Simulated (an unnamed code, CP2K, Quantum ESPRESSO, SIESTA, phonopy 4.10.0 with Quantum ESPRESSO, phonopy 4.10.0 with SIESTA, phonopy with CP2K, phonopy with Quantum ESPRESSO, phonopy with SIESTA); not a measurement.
# RbZnBr3 (Pm-3m): frozen phonons in the unit cell

Is this structure of RbZnBr3 (Pm-3m) stable at the zone centre, and do the programs agree?

Calculated with Quantum ESPRESSO 7.5; DFT PBE, scalar-relativistic, plane waves, JTH PAW pseudopotentials (first level).

Report form: the programs' logs are mostly left out.

The structure was built from a prototype and need not be the compound's stable phase.

### Step 1. Set-up

It takes space group Pm-3m (No. 221, cubic). Conventional cell: a = 5.238 Å, b = 5.238 Å, c = 5.238 Å, α = 90.00°, β = 90.00°, γ = 90.00°. Nearest to Rb lie 12 Br at 3.70 Å. Nearest to Zn lie 6 Br at 2.62 Å. Br has 2 Zn at 2.62 Å and 4 Rb at 3.70 Å nearest. Farther neighbours and most contacts between anions are not listed.

As a file:

```cif
data_structure
_symmetry_space_group_name_H-M 'P 1'
_symmetry_Int_Tables_number 1
_cell_length_a 5.2380
_cell_length_b 5.2380
_cell_length_c 5.2380
_cell_angle_alpha 90.000
_cell_angle_beta 90.000
_cell_angle_gamma 90.000
_cell_volume 143.71
loop_
_atom_site_label
_atom_site_type_symbol
_atom_site_fract_x
_atom_site_fract_y
_atom_site_fract_z
_atom_site_occupancy
Rb1 Rb 0.00000 0.00000 0.00000 1
Zn2 Zn 0.50000 0.50000 0.50000 1
Br3 Br 0.50000 0.50000 0.00000 1
Br4 Br 0.50000 0.00000 0.50000 1
Br5 Br 0.00000 0.50000 0.50000 1
```

### Step 2. A first look

A cheap run with smearing and empty bands tells whether the crystal has a gap, which sets the smearing width and the k meshes later on.

This step: DFT PBE, scalar-relativistic, plane waves, PAW; PAW set soft_1 (unnamed code).

Input file input.yaml:

```yaml
crystal:
  lattice:
    - [5.238, 0.0, 0.0]
    - [0.0, 5.238, 0.0]
    - [0.0, 0.0, 5.238]
  atoms:
    - { symbol: Rb, position: [0.0, 0.0, 0.0] }
    - { symbol: Zn, position: [0.5, 0.5, 0.5] }
    - { symbol: Br, position: [0.5, 0.5, 0.0] }
    - { symbol: Br, position: [0.5, 0.0, 0.5] }
    - { symbol: Br, position: [0.0, 0.5, 0.5] }
kpoints:
  mp_grid: { grid: [4, 4, 4] }
hamiltonian:
  xc: pbe
  pseudopotentials: { kind: paw, paw: { folder: soft_1 } }
scf:
  occupations: { method: gaussian, width: 0.1 }
output:
  forces: true
  stress: true
  eigenvalues: true
```

Launch:

```
$ dft run input.yaml --threads 4 --pin off --max-ram 9216MiB --backend cpu --events-out ev --progress --plain --runs-dir out
```

Run time: 0.83 s. Hardware: 4 threads of Arm Neoverse V2, shared host; peak memory 0.41 GiB; 2.8 s of CPU time.

Worked out from the results:

| Quantity | Value |
| --- | --- |
| pressure | 1.495 GPa |
| volume per atom | 28.74 Å³ |
| gap on the k-mesh | 0.2129 eV |

A gap of 0.21 eV on this mesh is too small to trust, so smearing is kept; the start stands at 1.5 GPa.

### Step 3. The level's own cell, Quantum ESPRESSO PBE

A level has its own equilibrium cell, which is sought here; levels that aren't relaxed below take the first one's cell. Plane waves with JTH PAW potentials: the basis doesn't move with the atoms and converges with the cutoff.

This step: DFT PBE, scalar-relativistic, plane waves, JTH PAW pseudopotentials (Quantum ESPRESSO 7.5).

Input file relax.py:

```python
import os
import numpy as np
from ase.io import read, write
from ase.calculators.espresso import Espresso, EspressoProfile
from ase.constraints import FixSymmetry
from ase.optimize import BFGS
from ase.filters import FrechetCellFilter

def calculator(label):
    return Espresso(profile=EspressoProfile(command='mpirun -n 4 pw.x -nk 4', pseudo_dir=os.path.abspath('pseudo')), directory=label,
                    pseudopotentials={'Rb': 'Rb.upf', 'Zn': 'Zn.upf', 'Br': 'Br.upf'}, kpts=(6, 6, 6),
                    input_data=dict(ecutwfc=68.0, ecutrho=340.0, occupations='smearing', smearing='fd', degauss=0.00735, conv_thr=1e-10,
                                    mixing_beta=0.7, electron_maxstep=200, tprnfor=True, tstress=True))

atoms = read('POSCAR')
atoms.set_constraint(FixSymmetry(atoms, symprec=1e-3))
atoms.calc = calculator('relax')
opt = BFGS(FrechetCellFilter(atoms), trajectory='relax.traj')
if not opt.run(fmax=0.002, steps=80):
    raise RuntimeError('relaxation not converged')
print('cell', atoms.cell.cellpar().round(4), 'volume per atom', round(atoms.get_volume() / len(atoms), 4))
```

Input file POSCAR:

```
Rb Zn Br
 1.0000000000000000
     5.2380000000000004    0.0000000000000000    0.0000000000000000
     0.0000000000000000    5.2380000000000004    0.0000000000000000
     0.0000000000000000    0.0000000000000000    5.2380000000000004
 Rb  Zn  Br 
   1   1   3
Direct
  0.0000000000000000  0.0000000000000000  0.0000000000000000
  0.5000000000000000  0.5000000000000000  0.5000000000000000
  0.5000000000000000  0.5000000000000000  0.0000000000000000
  0.5000000000000000  0.0000000000000000  0.5000000000000000
  0.0000000000000000  0.5000000000000000  0.5000000000000000
```

Launch:

```
$ python relax.py
```

Step by step:

| step | energy less that of the first step (eV) | volume (Å³) |
| --- | --- | --- |
| 1 | 0.0000 | 143.71 |
| 2 | -0.0031 | 144.05 |
| 3 | -0.0332 | 149.98 |
| 4 | -0.0337 | 150.84 |

| conventional cell, symmetrised | before | after | change |
| --- | --- | --- | --- |
| a (Å) | 5.238 | 5.323 | +1.6 % |
| b (Å) | 5.238 | 5.323 | +1.6 % |
| c (Å) | 5.238 | 5.323 | +1.6 % |
| volume (Å³/atom) | 28.74 | 30.17 | +5.0 % |

The relaxed structure:

```xyz
5
Lattice="5.3232 0.0000 0.0000 0.0000 5.3232 0.0000 0.0000 0.0000 5.3232" Properties=species:S:1:pos:R:3 pbc="T T T"
Rb    0.0000    0.0000    0.0000
Zn    2.6616    2.6616    2.6616
Br    2.6616    2.6616    0.0000
Br    2.6616    0.0000    2.6616
Br    0.0000    2.6616    2.6616
```

Worked out from the results:

| Quantity | Value |
| --- | --- |
| volume per atom | 30.17 Å³ |

The cutoff is raised for this step, since the stress converges more slowly than the forces and a low one would shrink the cell.

### Step 4. Forces on displaced atoms, Quantum ESPRESSO PBE (own cell)

At the zone centre all cells move alike, so single atoms of the unit cell are moved, by 0.02 Å along the few directions that symmetry leaves unlike.

Input file forces.py:

```python
import os
import numpy as np
from ase.io import read, write
from ase.calculators.espresso import Espresso, EspressoProfile
from glob import glob

def calculator(label):
    return Espresso(profile=EspressoProfile(command='mpirun -n 4 pw.x -nk 4', pseudo_dir=os.path.abspath('pseudo')), directory=label,
                    pseudopotentials={'Rb': 'Rb.upf', 'Zn': 'Zn.upf', 'Br': 'Br.upf'}, kpts=(6, 6, 6),
                    input_data=dict(ecutwfc=50.0, ecutrho=250.0, occupations='smearing', smearing='fd', degauss=0.00735, conv_thr=1e-10,
                                    mixing_beta=0.7, electron_maxstep=200, tprnfor=True, tstress=False))

forces = []
for name in sorted(glob('POSCAR-*')):
    atoms = read(name, format='vasp')
    atoms.calc = calculator(name.replace('POSCAR', 'disp'))
    forces.append(atoms.get_forces())
    print(name, 'energy', round(atoms.get_potential_energy(), 6), 'eV  largest force', round(float(abs(forces[-1]).max()), 5), 'eV/A', flush=True)
np.save('forces.npy', np.array(forces))
```

Input file POSCAR:

```
Rb Zn Br
 1.0000000000000000
     5.3232223000000003    0.0000000000000000    0.0000000000000000
     0.0000000000000000    5.3232223000000003    0.0000000000000000
     0.0000000000000000    0.0000000000000000    5.3232223000000003
 Rb  Zn  Br 
   1   1   3
Direct
  0.0000000000000000  0.0000000000000000  0.0000000000000000
  0.5000000000000000  0.5000000000000000  0.5000000000000000
  0.5000000000000000  0.5000000000000000  0.0000000000000000
  0.5000000000000000  0.0000000000000000  0.5000000000000000
  0.0000000000000000  0.5000000000000000  0.5000000000000000
```

Input file displace.py:

```python
import phonopy
from phonopy.interface.calculator import read_crystal_structure, write_supercells_with_displacements

cell, info = read_crystal_structure('POSCAR', interface_mode='vasp')
ph = phonopy.Phonopy(cell, supercell_matrix=[1, 1, 1], primitive_matrix='P')
ph.generate_displacements(distance=0.02)
write_supercells_with_displacements('vasp', ph.supercell, ph.supercells_with_displacements)
ph.save('phonopy_disp.yaml')
print(len(ph.supercells_with_displacements), 'displaced supercells of', len(ph.supercell), 'atoms')
```

Launch:

```
$ python displace.py
$ python forces.py
```

The largest force components lie between 0.010 and 0.040 eV/Å. The forces are taken at 50 Ry, well under the cutoff of the relaxation, so they carry a larger basis error.

### Step 5. From forces to phonons, Quantum ESPRESSO PBE (own cell)

Forces over shifts give the constants, symmetry fills in the rest, and the drift of the forces is removed so that the acoustic modes vanish at Γ.

Input file phonons.py:

```python
import numpy as np
import phonopy

ph = phonopy.load('phonopy_disp.yaml', produce_fc=False, is_nac=False)
f = np.load('forces.npy')
ph.forces = f - f.mean(axis=1, keepdims=True)
ph.produce_force_constants()
ph.symmetrize_force_constants()
ph.run_qpoints([[0, 0, 0]])
print('THz', np.round(ph.qpoints.frequencies[0], 3))
ph.set_irreps([0, 0, 0], degeneracy_tolerance=0.05)
ph.show_irreps()
```

Launch:

```
$ python phonons.py
```

Numbers from this step:

```
highest optical zone-centre mode (no LO-TO term) : 115.5 cm⁻¹
lowest optical zone-centre mode                  : -26.34 cm⁻¹
```

No LO-TO term; unit eigenvectors of the mass-weighted matrix. The modes at Γ (shares of kinetic energy by element, %) (negative means imaginary):

```
mode  frequency (cm⁻¹)  Rb %  Zn %  Br %
   1             -26.3     0    75    25
   2             -26.3     0    75    25
   3             -26.3     0    75    25
   4               0.0    22    17    61
   5               0.0    22    17    61
   6               0.0    22    17    61
   7              50.4     0     0   100
   8              50.4     0     0   100
   9              50.4     0     0   100
  10              50.5    78     4    18
  11              50.5    78     4    18
  12              50.5    78     4    18
  13             115.5     0     4    96
  14             115.5     0     4    96
  15             115.5     0     4    96
```

Displacements in mode 1 (-26.3 cm⁻¹), the largest set to 1:
```
Rb1  0.00  0.00  0.00
Zn2 -0.02  1.00 -0.27
Br3  0.01 -0.36  0.03
Br4  0.01 -0.10  0.10
Br5  0.00 -0.36  0.10
```

Displacements in mode 8 (50.4 cm⁻¹), the largest set to 1:
```
Rb1  0.00  0.00  0.00
Zn2  0.00  0.00  0.00
Br3  0.01 -1.00  0.00
Br4 -0.01  0.00  0.12
Br5  0.00  1.00 -0.12
```

The lowest optical mode at Γ is imaginary, 26i cm⁻¹.

### Step 6. Displaced cells, SIESTA PBE DZP

Strictly confined atomic orbitals (DZP) keep the basis small; forces then carry an error of the basis and a ripple from the real-space grid.

This step: DFT PBE, numerical atomic orbitals (DZP), PseudoDojo norm-conserving pseudopotentials converted to PSML (SIESTA 5.4.2).

Input file forces.py:

```python
import os
import numpy as np
from ase.io import read, write
from ase.units import Rydberg
from ase.calculators.siesta import Siesta
from ase.calculators.siesta.parameters import Species
from glob import glob

def calculator(label):
    return Siesta(label='siesta', directory=label, command='mpirun -n 4 siesta < PREFIX.fdf > PREFIX.out', xc='PBE', basis_set='DZP',
                  energy_shift=0.02 * Rydberg, mesh_cutoff=800 * Rydberg, spin='non-polarized', pseudo_path=os.path.abspath('pseudo'), symlink_pseudos=True,
                  species=[Species(symbol=e, basis_set='DZP', pseudopotential=e + '.psml') for e in ['Rb', 'Zn', 'Br']],
                  fdf_arguments={'kgrid.MonkhorstPack': ['6 0 0 0.0', '0 6 0 0.0', '0 0 6 0.0'], 'SCF.DM.Tolerance': 1e-6, 'MaxSCFIterations': 200, 'SCF.MustConverge': True,
                                 'ElectronicTemperature': '0.1 eV', 'SCF.Mixer.Weight': 0.2, 'SCF.Mixer.History': 8, 'Diag.ParallelOverK': True,
                                 'Grid.CellSampling': ['0.5 0.5 0.0', '0.5 0.0 0.5', '0.0 0.5 0.5']})

forces = []
for name in sorted(glob('POSCAR-*')):
    atoms = read(name, format='vasp')
    atoms.calc = calculator(name.replace('POSCAR', 'disp'))
    forces.append(atoms.get_forces())
    print(name, 'energy', round(atoms.get_potential_energy(), 6), 'eV  largest force', round(float(abs(forces[-1]).max()), 5), 'eV/A', flush=True)
np.save('forces.npy', np.array(forces))
```

POSCAR is that of step 4.

displace.py is that of step 4.

Launch:

```
$ python displace.py
$ python forces.py
```

Worked out from the results:

- net force left over, by displaced cell: 2.90e-4, 4.30e-4, 1.20e-4 eV/Å

The largest force components lie between 0.014 and 0.041 eV/Å.

### Step 7. From forces to phonons, SIESTA PBE DZP

phonons.py is that of step 5.

Launch:

```
$ python phonons.py
```

Numbers from this step:

| Item | Value |
| --- | --- |
| highest optical zone-centre mode (no LO-TO term) | 119.2 cm⁻¹ |
| lowest optical zone-centre mode | -28.8 cm⁻¹ |

No LO-TO term; unit eigenvectors of the mass-weighted matrix. The modes at Γ (shares of kinetic energy by element, %) (negative means imaginary):

| mode | frequency (cm⁻¹) | symmetry | Rb % | Zn % | Br % |
| --- | --- | --- | --- | --- | --- |
| 1 | -28.8 | T1u | 0 | 75 | 25 |
| 2 | -28.8 | T1u | 0 | 75 | 25 |
| 3 | -28.8 | T1u | 0 | 75 | 25 |
| 4 | 0.0 | T1u | 22 | 17 | 61 |
| 5 | 0.0 | T1u | 22 | 17 | 61 |
| 6 | 0.0 | T1u | 22 | 17 | 61 |
| 7 | 54.4 | T2u | 0 | 0 | 100 |
| 8 | 54.4 | T2u | 0 | 0 | 100 |
| 9 | 54.4 | T2u | 0 | 0 | 100 |
| 10 | 67.2 | T1u | 76 | 2 | 22 |
| 11 | 67.2 | T1u | 76 | 2 | 22 |
| 12 | 67.2 | T1u | 76 | 2 | 22 |
| 13 | 119.2 | T1u | 2 | 6 | 92 |
| 14 | 119.2 | T1u | 2 | 6 | 92 |
| 15 | 119.2 | T1u | 2 | 6 | 92 |

The highest optical mode goes from 116 cm⁻¹ in the first level to 119 cm⁻¹ in the same cell.

### Step 8. The two compared: Quantum ESPRESSO PBE JTH PAW 50 (own cell) and SIESTA PBE DZP

Modes are matched by rank at each shared wavevector, so modes of unlike symmetry can be paired where their order differs.

The SIESTA run has an energy shift of 0.02 Ry.

Numbers from this step:

```yaml
root_mean_square_difference: 8.83 cm⁻¹
largest_difference: 16.63 cm⁻¹
```

Mode numbers are those of the first run; the acoustic modes at Γ are left out. Frequencies side by side, by row:

```
q (reciprocal lattice)  mode  Quantum ESPRESSO PBE JTH PAW 50 (own cell) (cm⁻¹)  SIESTA PBE DZP (cm⁻¹)
                 0 0 0     1                                             -26.34                  -28.8
                 0 0 0     2                                             -26.34                  -28.8
                 0 0 0     3                                             -26.34                  -28.8
                 0 0 0     7                                              50.43                  54.38
                 0 0 0     8                                              50.43                  54.38
                 0 0 0     9                                              50.43                  54.38
                 0 0 0    10                                              50.55                  67.18
                 0 0 0    11                                              50.55                  67.18
                 0 0 0    12                                              50.55                  67.18
                 0 0 0    13                                              115.5                  119.2
                 0 0 0    14                                              115.5                  119.2
                 0 0 0    15                                              115.5                  119.2
```

The largest difference on the solved modes is 16.6 cm⁻¹, 14 % of the first level's highest frequency, between 51 and 67 cm⁻¹ as paired by rank.

### Step 9. Displaced cells, SIESTA PBE TZP

Strictly confined atomic orbitals (TZP) keep the basis small; forces then carry an error of the basis and a ripple from the real-space grid.

This step: DFT PBE, numerical atomic orbitals (TZP), PseudoDojo norm-conserving pseudopotentials converted to PSML (SIESTA 5.4.2).

Edit forces.py of step 6 so:

```diff
@@ -9,5 +9,5 @@
 def calculator(label):
-    return Siesta(label='siesta', directory=label, command='mpirun -n 4 siesta < PREFIX.fdf > PREFIX.out', xc='PBE', basis_set='DZP',
-                  energy_shift=0.02 * Rydberg, mesh_cutoff=800 * Rydberg, spin='non-polarized', pseudo_path=os.path.abspath('pseudo'), symlink_pseudos=True,
-                  species=[Species(symbol=e, basis_set='DZP', pseudopotential=e + '.psml') for e in ['Rb', 'Zn', 'Br']],
+    return Siesta(label='siesta', directory=label, command='mpirun -n 4 siesta < PREFIX.fdf > PREFIX.out', xc='PBE', basis_set='TZP',
+                  energy_shift=0.002 * Rydberg, mesh_cutoff=800 * Rydberg, spin='non-polarized', pseudo_path=os.path.abspath('pseudo'), symlink_pseudos=True,
+                  species=[Species(symbol=e, basis_set='TZP', pseudopotential=e + '.psml') for e in ['Rb', 'Zn', 'Br']],
                   fdf_arguments={'kgrid.MonkhorstPack': ['6 0 0 0.0', '0 6 0 0.0', '0 0 6 0.0'], 'SCF.DM.Tolerance': 1e-6, 'MaxSCFIterations': 200, 'SCF.MustConverge': True,
```

POSCAR is that of step 6.

displace.py is that of step 6.

Launch:

```
$ python displace.py
$ python forces.py
```

Worked out from the results:

* net force left over, by displaced cell: 2.00e-5, 3.80e-4, 1.00e-5 eV/Å

The largest force components lie between 0.019 and 0.056 eV/Å.

### Step 10. Force constants by phonopy, SIESTA PBE TZP

phonons.py is that of step 7.

Launch:

```
$ python phonons.py
```

Numbers from this step:

| Quantity | Value |
| --- | --- |
| highest optical zone-centre mode (no LO-TO term) | 136.8 cm⁻¹ |
| lowest optical zone-centre mode | 23.66 cm⁻¹ |

No LO-TO term; unit eigenvectors of the mass-weighted matrix. Modes at Γ, with each element's share of the kinetic energy:

```csv
mode,frequency (cm⁻¹),symmetry,Rb %,Zn %,Br %
1,0.0,T1u,22,17,61
2,0.0,T1u,22,17,61
3,0.0,T1u,22,17,61
4,23.7,T1u,7,69,24
5,23.7,T1u,7,69,24
6,23.7,T1u,7,69,24
7,55.2,T2u,0,0,100
8,55.2,T2u,0,0,100
9,55.2,T2u,0,0,100
10,64.1,T1u,71,0,29
11,64.1,T1u,71,0,29
12,64.1,T1u,71,0,29
13,136.8,T1u,0,14,86
14,136.8,T1u,0,14,86
15,136.8,T1u,0,14,86
```

Displacements in mode 6 (23.7 cm⁻¹), the largest set to 1:
```
Rb1  0.03 -0.02 -0.28
Zn2 -0.11  0.08  1.00
Br3  0.04 -0.03  0.18
Br4  0.04  0.01 -0.35
Br5 -0.02 -0.03 -0.35
```

Displacements in mode 7 (55.2 cm⁻¹), the largest set to 1:
```
Rb1  0.00  0.00  0.00
Zn2  0.00  0.00  0.00
Br3  0.00  0.08  0.00
Br4  0.00  0.00 -1.00
Br5  0.00 -0.08  1.00
```

The highest optical mode goes from 116 cm⁻¹ in the first level to 137 cm⁻¹ in the same cell. The imaginary modes of the first level are gone.

### Step 11. The two compared: Quantum ESPRESSO PBE JTH PAW 50 (own cell) and SIESTA PBE TZP

Modes are paired by rank here, not by symmetry.

The SIESTA run has an energy shift of 0.002 Ry.

Worked out from the results:

```
root-mean-square difference : 28.1 cm⁻¹
largest difference          : 50 cm⁻¹
```

Mode numbers are those of the first run; the acoustic modes at Γ are left out. Frequencies side by side, by row:

| q (reciprocal lattice) | mode | Quantum ESPRESSO PBE JTH PAW 50 (own cell) (cm⁻¹) | SIESTA PBE TZP (cm⁻¹) |
| --- | --- | --- | --- |
| 0 0 0 | 1 | -26.34 | 23.66 |
| 0 0 0 | 2 | -26.34 | 23.66 |
| 0 0 0 | 3 | -26.34 | 23.66 |
| 0 0 0 | 7 | 50.43 | 55.16 |
| 0 0 0 | 8 | 50.43 | 55.16 |
| 0 0 0 | 9 | 50.43 | 55.16 |
| 0 0 0 | 10 | 50.55 | 64.07 |
| 0 0 0 | 11 | 50.55 | 64.07 |
| 0 0 0 | 12 | 50.55 | 64.07 |
| 0 0 0 | 13 | 115.5 | 136.8 |
| 0 0 0 | 14 | 115.5 | 136.8 |
| 0 0 0 | 15 | 115.5 | 136.8 |

The largest difference on the solved modes is 50.0 cm⁻¹, 43 % of the first level's highest frequency, between 26i and 24 cm⁻¹ as paired by rank.

[end of part 1 of 2]

[Host names and launcher messages were left out of these logs when they were recorded.]

[Logs are printed without paths, hosts, clocks, repeated set-up lines and the standing remarks that a program may print on its own settings, such as how far it seeks lower states.]

[Hosts, paths, dates, database ids (printed as entryN), source tags and the programs' standing remarks are cut or masked in the printed files.]
